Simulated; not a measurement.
In doubt: masses and optical values from hybrid runs of this build are listed as unsure, which bears on the screening that GW takes from such a start.

Rows from a G0W0 calculation on HfSSe/HfSSe (1T bilayer) (G0W0 on HSE06, plane waves, PAW; PAW set soft_1; 6×6×1 mesh, 329 empty bands, screening to 45 eV, PAW set soft_1 files), in eV. Spin-orbit coupling is left out.

| row | Σx | Σc | Vxc | Z |
| --- | --- | --- | --- | --- |
| A | -9.72 | -3.51 | -13.76 | 0.78 |
| B | -18.13 | 1.68 | -16.58 | 0.78 |
| C | -17.94 | 2.08 | -15.92 | 0.76 |
| D | -10.38 | -4.06 | -15.02 | 0.77 |
| E | -9.86 | -3.45 | -13.85 | 0.78 |
| F | -18.03 | 2.08 | -16.02 | 0.77 |

Which rows are filled states and which are empty ones, and how can one tell?

Filled: B, C and F. Empty: A, D and E. The sign of Σc tells: for a filled state bare exchange, which holds its interaction with itself, lies below Vxc (Σx − Vxc is -1.6 eV or lower here) and screening gives part back as a positive Σc. For an empty state Σx lies above Vxc (+4.0 eV or more) and the Coulomb hole leaves Σc negative.

The run (G0W0, HSE06, HfSeS, 6 atoms, k-mesh 6×6×1, cutoff 420 eV, 329 empty bands, screening cutoff 45 eV, contour deformation) took 15 min on 4 threads of Arm Neoverse V1, shared host.

[Runs of the session that timed out or met a known fault of the program may be left out.]

[Cells called generated may have been cut or substituted from an entry of the Crystallography Open Database or the Materials Project.]

[Hosts, paths, dates, database ids (printed as entryN), source tags and the programs' standing remarks are cut or masked in the printed files.]
